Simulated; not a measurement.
## How the conductance of CuAu/AlN/Al changes with thickness

Aim: the conductance of CuAu/AlN/Al junctions as the barrier thickens. The lower electrode is CuAu L1_0(001), the upper one Al fcc(001); the barrier is AlN rock salt(001) (non-polar). In the first transport cell, after relaxation, the nearest pair of electrode and barrier is Au–Al at 2.85 Å, along the normal, at the lower face and Al–N at 2.09 Å, along the normal, at the upper one. All share a net of side 2.878 Å, which strains the lower electrode by +0.0 %, the upper one by +0.8 % and the barrier by +0.0 %, against typed lattice constants near PBE's. The first steps treat the bulk electrodes alone.

Program: an electronic-structure code. Level of theory: PBE DFT, plane waves, PAW files, in the first sound run; inputs show where later runs differ. Results are calculated unless marked as measured.

**1. Set-up**

The structure is tetragonal, space group P4/mmm (No. 123). Conventional cell: a = 2.878 Å, b = 2.878 Å, c = 3.600 Å, α = 90.00°, β = 90.00°, γ = 90.00°. Nearest to Cu lie 8 Au at 2.72 Å and 4 Cu at 2.88 Å. Au has 8 Cu at 2.72 Å and 4 Au at 2.88 Å nearest. Farther neighbours are not listed.

As a file:

```cif
data_structure
_symmetry_space_group_name_H-M 'P4/mmm'
_symmetry_Int_Tables_number 123
_cell_length_a 2.8780
_cell_length_b 2.8780
_cell_length_c 3.5999
_cell_angle_alpha 90.000
_cell_angle_beta 90.000
_cell_angle_gamma 90.000
_cell_volume 29.82
loop_
_atom_site_label
_atom_site_type_symbol
_atom_site_symmetry_multiplicity
_atom_site_Wyckoff_symbol
_atom_site_fract_x
_atom_site_fract_y
_atom_site_fract_z
_atom_site_occupancy
Cu1 Cu 1 a 0.00000 0.00000 0.00000 1
Au1 Au 1 d 0.50000 0.50000 0.50000 1
```

**2. The strained electrode, electrode CuAu L1 0(001), k-mesh 12×12×9**

The electrode is held to the junction's net and relaxed along the normal; its spacing is used for the ideal lead layers.

input.yaml

```yaml
crystal:
  lattice:
    - [2.878, 0.0, 0.0]
    - [0.0, 2.878, 0.0]
    - [0.0, 0.0, 3.5999339769]
  atoms:
    - { symbol: Cu, position: [0.0, 0.0, 0.0] }
    - { symbol: Au, position: [0.5, 0.5, 0.5] }
kpoints:
  mp_grid: { grid: [12, 12, 9] }
scf:
  occupations: { method: fermi_dirac, width: 0.1 }
  max_iter: 150
hamiltonian:
  xc: pbe
relax:
  f_tol: 0.01
  max_steps: 40
  cell: { fix: [a, b, angles] }
```

Launch:

```
> dft run input.yaml --threads 4 --pin off --max-ram 10240MiB --backend cpu --events-out ev --progress --plain --runs-dir out
```

Numbers of over 12 decimals in the logs are rounded to 6 here.

The program printed:

```text
Engine: dft, aarch64-unknown-linux-gnu
Pseudopotentials: kind: paw
Pseudopotential: Cu, paw, valence charge 19, recommended cutoff 420 eV (normal), Cu.paw
Pseudopotential: Au, paw, valence charge 19, recommended cutoff 420 eV (normal), Au.paw
Functional definition: PBE
  parameter kappa = 0.804
  parameter beta = 0.066725
  exchange = pbe_x(kappa = kappa, mu = beta*pi^2/3)
  correlation = pbe_c(beta = beta)
Crystal: 2 atoms, lattice volume = 29.818 Å³
Basis set: ecut = 420 eV, 577 PW (Γ), exchange–correlation on 40×40×50 points (8 copies of the dense FFT grid, shifted against one another)
Bands: 23, of which v1, the nominal top of the filled ones, is band 19 counted from 1 (18 counted from 0)
Symmetry: 16 space group operations
Space group: P4/mmm (ITA 123), of the structure as read, at distance tolerance 3.1e-5 Å
k-points: 140 of 1296
Non-local potential: Cu, projectors of the file, l = 0: 3, l = 1: 2, l = 2: 3, l = 3: 1
Non-local potential: Au, projectors of the file, l = 0: 3, l = 1: 2, l = 2: 2, l = 3: 1
PAW form: soft (Blöchl's): semilocal exchange-correlation on the pseudo side does not see the compensation charge
PAW one-centre angular grid: Cu, 590 points (default); XC on 64 Gauss nodes
PAW one-centre angular grid: Au, 590 points (default); XC on 64 Gauss nodes
Initial density: superposition of atomic densities (neutral atoms: chi_scale 0, normalization atom), corrected by the library's trained network
Initial wavefunctions: pseudopotential atomic-orbital guess
Functional: x = pbe(κ = 0.804, μ = 0.219515), c = pbe(β = 0.066725)
SCF iter   1: F=—  HF=-19774.615853 eV  |F-HF|=—  |Δ(HF+E_count)|=         —  Δρ=3.02e-3  dr2=2.55e-3  ethr=1.77e-3  ⟨swp⟩=5.0  Hψ=12150  notcnv=0
preconditioner: auto → Kerker (q_TF=auto, 2.841 Å⁻¹)  [metal: Δε(μ)=0.029 eV  Ē_g=10.466 eV  σ=0.100 eV  W_gap=0.07  n_scr=14 (ndim 8)  ℏωp=31.9 eV  f_vac=0.000  D(μ)=0.66/eV (n_scr^D=2)]
SCF iter   2: F=—  HF=-19774.616178 eV  |F-HF|=—  |Δ(HF+E_count)|=   3.26e-4  Δρ=1.08e-3  dr2=4.50e-4  ethr=6.71e-6  ⟨swp⟩=2.1  Hψ=6215  notcnv=0
SCF iter   3: F=—  HF=-19774.616178 eV  |F-HF|=—  |Δ(HF+E_count)|=   4.44e-7  Δρ=5.97e-4  dr2=1.55e-4  ethr=1.18e-6  ⟨swp⟩=1.4  Hψ=3752  notcnv=0
SCF iter   4: F=—  HF=-19774.616166 eV  |F-HF|=—  |Δ(HF+E_count)|=   1.15e-5  Δρ=1.78e-4  dr2=8.72e-6  ethr=4.08e-7  ⟨swp⟩=1.4  Hψ=3401  notcnv=0
SCF iter   5: F=—  HF=-19774.616159 eV  |F-HF|=—  |Δ(HF+E_count)|=   7.32e-6  Δρ=4.77e-5  dr2=9.29e-7  ethr=2.30e-8  ⟨swp⟩=2.2  Hψ=4777  notcnv=0
SCF iter   6: F=—  HF=-19774.616159 eV  |F-HF|=—  |Δ(HF+E_count)|=   5.01e-8  Δρ=1.47e-5  dr2=1.24e-7  ethr=2.45e-9  ⟨swp⟩=2.0  Hψ=4369  notcnv=0
SCF iter   7: F=-19774.616159 eV  HF=-19774.616159 eV  |F-HF|=3.75e-9  |Δ(HF+E_count)|=   1.48e-8  Δρ=5.78e-6  dr2=1.14e-8  ethr=2.63e-10  ⟨swp⟩=4.0  Hψ=10481  notcnv=0
SCF 1 converged in 7 iterations: F = -19774.616159 eV  dr2 = 1.14e-8
  greatest PAW one-centre occupation: 1.000 electrons in one spin orbital (limit 2), on the Au atom at site 1 (counted from 0), in its partial waves of l = 0
relax step   1: F+E_penalty+E_count = -19774.61615904 eV  Δ(F+E_penalty+E_count) = +0.000e0 eV  max|allowed force component| = 5.206e-29 eV/Å  Δτ_max = 0.0000 Å  P = +0.949 GPa  Ω = 29.818 Å³  fix = [a, b, alpha, beta, gamma]  reactions: a +1.018, b +1.018 GPa  (7 SCF iters, dr2 threshold 1.00e-7 eV, accepted)
Crystal: 2 atoms, lattice volume = 29.946 Å³
Initial density: handed on by an earlier stage of this run
Initial wavefunctions: those handed on with the density
iter 1 solved again at ethr=3.37e-7 eV; its pass at ethr=3.10e-3 eV (dr2=1.28e-4 eV) is discarded
SCF iter   1: F=—  HF=-19774.616511 eV  |F-HF|=—  |Δ(HF+E_count)|=         —  Δρ=5.83e-4  dr2=1.14e-4  ethr=3.37e-7  ⟨swp⟩=2.9  Hψ=15609  notcnv=0
preconditioner: auto → Kerker (q_TF=auto, 2.839 Å⁻¹)  [metal: Δε(μ)=0.024 eV  Ē_g=10.460 eV  σ=0.100 eV  W_gap=0.06  n_scr=14 (ndim 8)  ℏωp=31.8 eV  f_vac=0.000  D(μ)=0.66/eV (n_scr^D=2)]
SCF iter   2: F=—  HF=-19774.616483 eV  |F-HF|=—  |Δ(HF+E_count)|=   2.81e-5  Δρ=3.02e-4  dr2=3.56e-5  ethr=3.00e-7  ⟨swp⟩=1.1  Hψ=3244  notcnv=0
SCF iter   3: F=—  HF=-19774.616474 eV  |F-HF|=—  |Δ(HF+E_count)|=   9.02e-6  Δρ=1.68e-4  dr2=5.15e-6  ethr=9.37e-8  ⟨swp⟩=2.6  Hψ=4666  notcnv=0
SCF iter   4: F=—  HF=-19774.616472 eV  |F-HF|=—  |Δ(HF+E_count)|=   1.61e-6  Δρ=4.10e-5  dr2=5.82e-7  ethr=1.36e-8  ⟨swp⟩=2.2  Hψ=5027  notcnv=0
iter 5 did not close the SCF: its close was put off for the readings that it lacked (scf_convergence_deferred on its scf_iter line)
SCF iter   5: F=-19774.616472 eV  HF=-19774.616472 eV  |F-HF|=5.96e-8  |Δ(HF+E_count)|=   3.39e-8  Δρ=1.70e-5  dr2=8.16e-8  ethr=1.53e-9  ⟨swp⟩=1.2  Hψ=3344  notcnv=0
SCF iter   6: F=-19774.616472 eV  HF=-19774.616472 eV  |F-HF|=3.37e-9  |Δ(HF+E_count)|=   6.98e-9  Δρ=2.49e-6  dr2=2.74e-9  ethr=2.15e-10  ⟨swp⟩=2.0  Hψ=10402  notcnv=0
SCF 2 converged in 6 iterations: F = -19774.616472 eV  dr2 = 2.74e-9
relax step   2: F+E_penalty+E_count = -19774.61647190 eV  Δ(F+E_penalty+E_count) = -3.129e-4 eV  max|allowed force component| = 4.447e-29 eV/Å  Δτ_max = 0.0000 Å  P = +0.345 GPa  Ω = 29.946 Å³  energy of the carried Pulay correction = -6.865e-5 eV  fix = [a, b, alpha, beta, gamma]  reactions: a +0.444, b +0.444 GPa  (6 SCF iters, dr2 threshold 2.00e-7 eV, accepted)
Crystal: 2 atoms, lattice volume = 29.974 Å³
Basis set: ecut = 420 eV, 593 PW (Γ), exchange–correlation on 40×40×50 points (8 copies of the dense FFT grid, shifted against one another)
iter 1 solved again at ethr=1.74e-8 eV; its pass at ethr=3.10e-3 eV (dr2=6.59e-6 eV) is discarded
SCF iter   1: F=—  HF=-19774.616477 eV  |F-HF|=—  |Δ(HF+E_count)|=         —  Δρ=1.30e-4  dr2=5.73e-6  ethr=1.74e-8  ⟨swp⟩=2.9  Hψ=15444  notcnv=0
preconditioner: auto → Kerker (q_TF=auto, 2.838 Å⁻¹)  [metal: Δε(μ)=0.025 eV  Ē_g=10.450 eV  σ=0.100 eV  W_gap=0.06  n_scr=14 (ndim 8)  ℏωp=31.8 eV  f_vac=0.000  D(μ)=0.66/eV (n_scr^D=2)]
SCF iter   2: F=—  HF=-19774.616471 eV  |F-HF|=—  |Δ(HF+E_count)|=   6.37e-6  Δρ=6.73e-5  dr2=1.80e-6  ethr=1.51e-8  ⟨swp⟩=1.1  Hψ=3230  notcnv=0
SCF iter   3: F=—  HF=-19774.616470 eV  |F-HF|=—  |Δ(HF+E_count)|=   4.63e-7  Δρ=3.71e-5  dr2=2.51e-7  ethr=4.73e-9  ⟨swp⟩=2.5  Hψ=4680  notcnv=0
iter 4 did not close the SCF: its close was put off for the readings that it lacked (scf_convergence_deferred on its scf_iter line)
SCF iter   4: F=-19774.616470 eV  HF=-19774.616470 eV  |F-HF|=1.64e-8  |Δ(HF+E_count)|=   7.83e-8  Δρ=9.39e-6  dr2=3.10e-8  ethr=6.60e-10  ⟨swp⟩=2.2  Hψ=5035  notcnv=0
iter 5 did not close the SCF: its close was put off for the readings that it lacked (scf_convergence_deferred on its scf_iter line)
SCF iter   5: F=-19774.616470 eV  HF=-19774.616470 eV  |F-HF|=3.24e-9  |Δ(HF+E_count)|=   2.01e-9  Δρ=3.90e-6  dr2=4.44e-9  ethr=8.16e-11  ⟨swp⟩=1.1  Hψ=3295  notcnv=0
SCF iter   6: F=-19774.616470 eV  HF=-19774.616470 eV  |F-HF|=2.22e-10  |Δ(HF+E_count)|=  4.29e-10  Δρ=5.76e-7  dr2=1.52e-10  ethr=1.17e-11  ⟨swp⟩=1.4  Hψ=9952  notcnv=0
SCF 3 converged in 6 iterations: F = -19774.616470 eV  dr2 = 1.52e-10
relax step   3: F+E_penalty+E_count = -19774.61646996 eV  Δ(F+E_penalty+E_count) = +1.944e-6 eV  max|allowed force component| = 5.128e-29 eV/Å  Δτ_max = 0.0000 Å  P = +0.213 GPa  Ω = 29.974 Å³  energy of the carried Pulay correction = -8.389e-5 eV  fix = [a, b, alpha, beta, gamma]  reactions: a +0.318, b +0.318 GPa  (6 SCF iters, dr2 threshold 5.46e-8 eV, accepted)
Initial wavefunctions: pseudopotential atomic-orbital guess (no wavefunctions were taken with the density)
iter 1 solved again at ethr=6.89e-9 eV; its pass at ethr=3.10e-3 eV (dr2=2.62e-6 eV) is discarded
SCF iter   1: F=—  HF=-19774.616453 eV  |F-HF|=—  |Δ(HF+E_count)|=         —  Δρ=3.28e-4  dr2=6.72e-7  ethr=6.89e-9  ⟨swp⟩=3.0  Hψ=21399  notcnv=0
preconditioner: auto → Kerker (q_TF=auto, 2.838 Å⁻¹)  [metal: Δε(μ)=0.025 eV  Ē_g=10.449 eV  σ=0.100 eV  W_gap=0.06  n_scr=14 (ndim 8)  ℏωp=31.8 eV  f_vac=0.000  D(μ)=0.66/eV (n_scr^D=2)]
SCF iter   2: F=—  HF=-19774.616526 eV  |F-HF|=—  |Δ(HF+E_count)|=   7.32e-5  Δρ=1.67e-4  dr2=1.84e-7  ethr=1.77e-9  ⟨swp⟩=1.0  Hψ=3220  notcnv=0
SCF iter   3: F=—  HF=-19774.616555 eV  |F-HF|=—  |Δ(HF+E_count)|=   2.86e-5  Δρ=5.85e-6  dr2=3.45e-9  ethr=4.85e-10  ⟨swp⟩=1.0  Hψ=3222  notcnv=0
SCF iter   4: F=—  HF=-19774.616555 eV  |F-HF|=—  |Δ(HF+E_count)|=   7.68e-9  Δρ=1.05e-6  dr2=2.05e-10  ethr=9.07e-12  ⟨swp⟩=2.0  Hψ=5855  notcnv=0
SCF iter   5: F=—  HF=-19774.616555 eV  |F-HF|=—  |Δ(HF+E_count)|=  2.26e-10  Δρ=3.60e-7  dr2=9.88e-12  ethr=1.00e-12  ⟨swp⟩=2.0  Hψ=3902  notcnv=0
SCF iter   6: F=-19774.616555 eV  HF=-19774.616555 eV  |F-HF|=3.64e-12  |Δ(HF+E_count)|=  4.37e-11  Δρ=9.29e-8  dr2=1.53e-12  ethr=1.00e-12  ⟨swp⟩=5.0  Hψ=13132  notcnv=0
SCF 4 converged in 6 iterations: F = -19774.616555 eV  dr2 = 1.53e-12
relax step   4: F+E_penalty+E_count = -19774.61655462 eV  Δ(F+E_penalty+E_count) = -8.466e-5 eV  max|allowed force component| = 4.437e-31 eV/Å  Δτ_max = 0.0000 Å  P = +0.210 GPa  Ω = 29.974 Å³  fix = [a, b, alpha, beta, gamma]  reactions: a +0.316, b +0.316 GPa  stress off target by 2.24e-3 GPa on what of the cell is left free  SCF on the basis re-selected at this cell (its energy is not comparable with the rows above)  (6 SCF iters)
basis re-selected at this cell: Δ(F+E_penalty+E_count) = -8.466e-5 eV, ΔP = -0.003 GPa vs the last step (what re-selecting the basis moved, of the pressure what is left beyond the Pulay correction that the steps carried, after the strain that the cell walked since its last selection, with what the two solves' SCF thresholds leave and, on support functions, any second-order correction that the steps lacked; it is no m [...]
SCF converged after 6 iterations
Free energy (F): -19774.616555 eV
Harris-Foulkes:  -19774.616555 eV  (|F-HF|=3.64e-12)
Internal energy: -19774.595521 eV  (E = F + TS)
E sigma→0 (E₀):  -19774.606038 eV
Entropy (-TS):   -0.021033 eV (-10.517 meV/atom)
Fermi energy:    18.217234 eV
--- Per-component energies (eV) ---
  E_band       = -580.748739
  E_kinetic    = 903.706606
  E_local      = -5992.317736  (includes V_loc(G=0)·N_el)
  E_nonlocal   = 468.453303
  E_hartree    = 2625.397461
  E_xc         = -316.923274
  E_vxc        = -389.955004  (∫ρ·V_xc dr)
  E_paw        = -11373.768978  (= ΣΔE_a)
  E_vpaw       = -821.432514  (= ΣTr[D̂ρ^β])
  E_aug_tail   = 0.001707  (compensation charges beyond the density's cutoff)
  E_ewald      = -6089.144609
  E_smearing   = -0.021033  (= −TS)
  E_closure    = -0.000000  (closes the sum)
  Σ components = -19774.616555   (vs F -19774.616555, Δ=0.00e0)
--- Forces (eV/Å), atoms counted from 1 ---
  atom   1  Cu    -0.00000000     0.00000000     0.00000000
  atom   2  Au     0.00000000     0.00000000     0.00000000
  max |Σ_I F_I| component: 8.87e-31 eV/Å
--- Stress (GPa, compression-positive) ---
        0.315843       0.000000       0.000000
        0.000000       0.315843       0.000000
        0.000000       0.000000      -0.002238
  P = ⅓ Tr σ = 0.2098 GPa (2.098 kbar)
--- Relaxed structure (3 steps of the walk, 3 accepted, 1 SCFs on fresh bases) ---
  F+E_penalty+E_count = -19774.61655462 eV   max|allowed force component| = 4.437e-31 eV/Å   (the final SCF, on the basis selected at the relaxed cell)
  cell:  # Å, volume = 29.9740 Å³
    - [2.878, 0.0, 0.0]
    - [0.0, 2.878, 0.0]
    - [0.0, 0.0, 3.618789]
  atoms:
    - { symbol: Cu, position: [0, 0.0, 0.0] }
    - { symbol: Au, position: [0.5, 0.5, 0.5] }
```

Wall time 4 s (4 threads of Arm Neoverse V2, shared host); peak memory 0.4 GiB; 13 s of CPU time.

The steps of the relaxation:

```tsv
step	energy less that of the first step (eV)	largest force component (eV/Å)	pressure (GPa)	volume (Å³)
1	0.0000	0.0000	0.95	29.82
2	-0.0003	0.0000	0.35	29.95
3	-0.0003	0.0000	0.21	29.97
4*	-0.0004	0.0000	0.21	29.97
```

Relaxation steps marked * repeat the geometry before them on a plane-wave basis chosen anew for their cell, so energy and pressure can jump there.

Forces are held to the 16 operations that the run works with; a distortion that breaks them can't arise in this run.

```tsv
conventional cell, symmetrised	before	after	change
a (Å)	2.878	2.878	+0.0 %
b (Å)	2.878	2.878	+0.0 %
c (Å)	3.600	3.619	+0.5 %
volume (Å³/atom)	14.91	14.99	+0.5 %
```

Final coordinates:

```
Cu Au
1.0
     2.87800    0.00000    0.00000
     0.00000    2.87800    0.00000
     0.00000    0.00000    3.61879
Cu Au
1 1
Cartesian
  0.0000 0.0000 0.0000
  1.4390 1.4390 1.8094
```

This step gave:

| Quantity | Value |
| --- | --- |
| free energy | -19774.6166 eV |
| Fermi energy | 18.22 eV |
| pressure | 0.2098 GPa |

**3. Layer spacing of the electrode, electrode Al fcc(001), k-mesh 12×12×8**

System of this step: Al. It takes space group I4/mmm (No. 139, tetragonal). Conventional cell: a = 2.878 Å, b = 2.878 Å, c = 4.019 Å, α = 90.00°, β = 90.00°, γ = 90.00°. Nearest to Al lie 12 Al at 2.86 to 2.88 Å.

The electrode is held to the junction's net and relaxed along the normal; its spacing is used for the ideal lead layers.

input.yaml, the sections that differ from step 2:

```yaml
crystal:
  lattice:
    - [2.878, 0.0, 0.0]
    - [0.0, 2.878, 0.0]
    - [0.0, 0.0, 4.0189253572]
  atoms:
    - { symbol: Al, position: [0.0, 0.0, 0.0] }
    - { symbol: Al, position: [0.5, 0.5, 0.5] }
kpoints:
  mp_grid: { grid: [12, 12, 8] }
# scf, hamiltonian, relax: as in step 2
```

The program printed:

```text
[...]
Crystal: 2 atoms, lattice volume = 33.288 Å³
Basis set: ecut = 420 eV, 657 PW (Γ), exchange–correlation on 40×40×54 points (8 copies of the dense FFT grid, shifted against one another)
Bands: 7, of which v1, the nominal top of the filled ones, is band 3 counted from 1 (2 counted from 0)
Symmetry: 32 space group operations
[...]
k-points: 140 of 1152
[...]
SCF iter   1: F=—  HF=-1075.018783 eV  |F-HF|=—  |Δ(HF+E_count)|=         —  Δρ=4.79e-4  dr2=2.84e-5  ethr=1.77e-3  ⟨swp⟩=5.1  Hψ=7872  notcnv=0
[...]
SCF iter   6: F=-1075.019004 eV  HF=-1075.019004 eV  |F-HF|=9.09e-13  |Δ(HF+E_count)|=  3.77e-11  Δρ=7.83e-8  dr2=2.07e-12  ethr=1.14e-12  ⟨swp⟩=1.0  Hψ=2764  notcnv=0
SCF 1 converged in 6 iterations: F = -1075.019004 eV  dr2 = 2.07e-12
[...]
relax step   1: F+E_penalty+E_count = -1075.01900420 eV  Δ(F+E_penalty+E_count) = +0.000e0 eV  max|allowed force component| = 1.171e-31 eV/Å  Δτ_max = 0.0000 Å  P = -0.508 GPa  Ω = 33.288 Å³  fix = [a, b, alpha, beta, gamma]  reactions: a -0.003, b -0.003 GPa  (6 SCF iters, dr2 threshold 1.00e-7 eV, accepted)
Crystal: 2 atoms, lattice volume = 32.887 Å³
Basis set: ecut = 420 eV, 641 PW (Γ), exchange–correlation on 40×40×54 points (8 copies of the dense FFT grid, shifted against one another)
[...]
SCF iter   3: F=-1075.020831 eV  HF=-1075.020831 eV  |F-HF|=1.38e-9  |Δ(HF+E_count)|=   9.53e-6  Δρ=3.02e-6  dr2=1.72e-9  ethr=3.33e-9  ⟨swp⟩=3.0  Hψ=3246  notcnv=0
SCF 2 converged in 3 iterations: F = -1075.020831 eV  dr2 = 1.72e-9
relax step   2: F+E_penalty+E_count = -1075.02083142 eV  Δ(F+E_penalty+E_count) = -1.827e-3 eV  max|allowed force component| = 1.387e-32 eV/Å  Δτ_max = 0.0000 Å  P = +0.429 GPa  Ω = 32.887 Å³  energy of the carried Pulay correction = +1.792e-4 eV  fix = [a, b, alpha, beta, gamma]  reactions: a +0.528, b +0.528 GPa  (3 SCF iters, dr2 threshold 2.00e-7 eV, accepted)
Crystal: 2 atoms, lattice volume = 32.940 Å³
[...]
SCF iter   3: F=-1075.020844 eV  HF=-1075.020844 eV  |F-HF|=7.12e-11  |Δ(HF+E_count)|=   1.81e-7  Δρ=1.01e-6  dr2=2.00e-10  ethr=2.21e-9  ⟨swp⟩=3.1  Hψ=2288  notcnv=0
SCF 3 converged in 3 iterations: F = -1075.020844 eV  dr2 = 2.00e-10
relax step   3: F+E_penalty+E_count = -1075.02084412 eV  Δ(F+E_penalty+E_count) = -1.270e-5 eV  max|allowed force component| = 1.233e-32 eV/Å  Δτ_max = 0.0000 Å  P = +0.303 GPa  Ω = 32.940 Å³  energy of the carried Pulay correction = +1.555e-4 eV  fix = [a, b, alpha, beta, gamma]  reactions: a +0.459, b +0.459 GPa  (3 SCF iters, dr2 threshold 1.33e-7 eV, accepted)
[...]
SCF iter   4: F=-1075.020701 eV  HF=-1075.020701 eV  |F-HF|=1.59e-12  |Δ(HF+E_count)|=  5.29e-10  Δρ=1.85e-7  dr2=7.13e-12  ethr=1.00e-12  ⟨swp⟩=4.7  Hψ=2975  notcnv=0
SCF 4 converged in 4 iterations: F = -1075.020701 eV  dr2 = 7.13e-12
relax step   4: F+E_penalty+E_count = -1075.02070149 eV  Δ(F+E_penalty+E_count) = +1.426e-4 eV  max|allowed force component| = 7.704e-33 eV/Å  Δτ_max = 0.0000 Å  P = +0.296 GPa  Ω = 32.940 Å³  fix = [a, b, alpha, beta, gamma]  reactions: a +0.456, b +0.456 GPa  stress off target by 2.23e-2 GPa on what of the cell is left free  SCF on the basis re-selected at this cell (its energy is not comparable with the rows above)  (4 SCF iters)
basis re-selected at this cell: Δ(F+E_penalty+E_count) = +1.426e-4 eV, ΔP = -0.007 GPa vs the last step (what re-selecting the basis moved, of the pressure what is left beyond the Pulay correction that the steps carried, after the strain that the cell walked since its last selection, with what the two solves' SCF thresholds leave and, on support functions, any second-order correction that the steps lacked; it is no m [...]
SCF converged after 4 iterations
Free energy (F): -1075.020701 eV
[...]
Internal energy: -1074.992720 eV  (E = F + TS)
E sigma→0 (E₀):  -1075.006711 eV
Entropy (-TS):   -0.027982 eV (-13.991 meV/atom)
Fermi energy:    7.963758 eV
[...]
--- Stress (GPa, compression-positive) ---
        0.455547       0.000000       0.000000
        0.000000       0.455547       0.000000
        0.000000       0.000000      -0.022294
  P = ⅓ Tr σ = 0.2963 GPa (2.963 kbar)
--- Relaxed structure (3 steps of the walk, 3 accepted, 1 SCFs on fresh bases) ---
[...]
cell:  # Å, volume = 32.9395 Å³
    - [2.878, 0.0, 0.0]
    - [0.0, 2.878, 0.0]
    - [0.0, 0.0, 3.976818]
  atoms:
    - { symbol: Al, position: [0.0, 0.0, 0.0] }
    - { symbol: Al, position: [0.5, 0.5, 0.500000] }
```

Elapsed: 1.4 s, on 4 threads; peak memory 0.32 GiB.

The steps of the relaxation:

```tsv
step	energy less that of the first step (eV)	largest force component (eV/Å)	pressure (GPa)	volume (Å³)
1	0.0000	0.0000	-0.51	33.29
2	-0.0018	0.0000	0.43	32.89
3	-0.0018	0.0000	0.30	32.94
4*	-0.0017	0.0000	0.30	32.94
```

Relaxation steps marked * repeat the geometry before them on a plane-wave basis chosen anew for their cell, so energy and pressure can jump there.

The run keeps the 32 symmetry operations that it works with, so distortions that break them were not tested.

```tsv
conventional cell, symmetrised	before	after	change
a (Å)	2.878	2.878	+0.0 %
b (Å)	2.878	2.878	+0.0 %
c (Å)	4.019	3.977	-1.0 %
volume (Å³/atom)	16.64	16.47	-1.0 %
```

Final coordinates:

```xyz
2
Lattice="2.8780 0.0000 0.0000 0.0000 2.8780 0.0000 0.0000 0.0000 3.9768" Properties=species:S:1:pos:R:3 pbc="T T T"
Al    0.0000    0.0000    0.0000
Al    1.4390    1.4390    1.9884
```

Numbers from this step:

```yaml
free_energy: -1075.0207 eV
fermi_energy: 7.964 eV
pressure: 0.2963 GPa
```

The cell shrank by 1.0 % in volume.

(Continued in part 2 of 5.)

[Logs are printed without paths, hosts, clocks, repeated set-up lines and the standing remarks that a program may print on its own settings, such as how far it seeks lower states.]

[Hosts, paths, dates, database ids (printed as entryN), source tags and the programs' standing remarks are cut or masked in the printed files.]
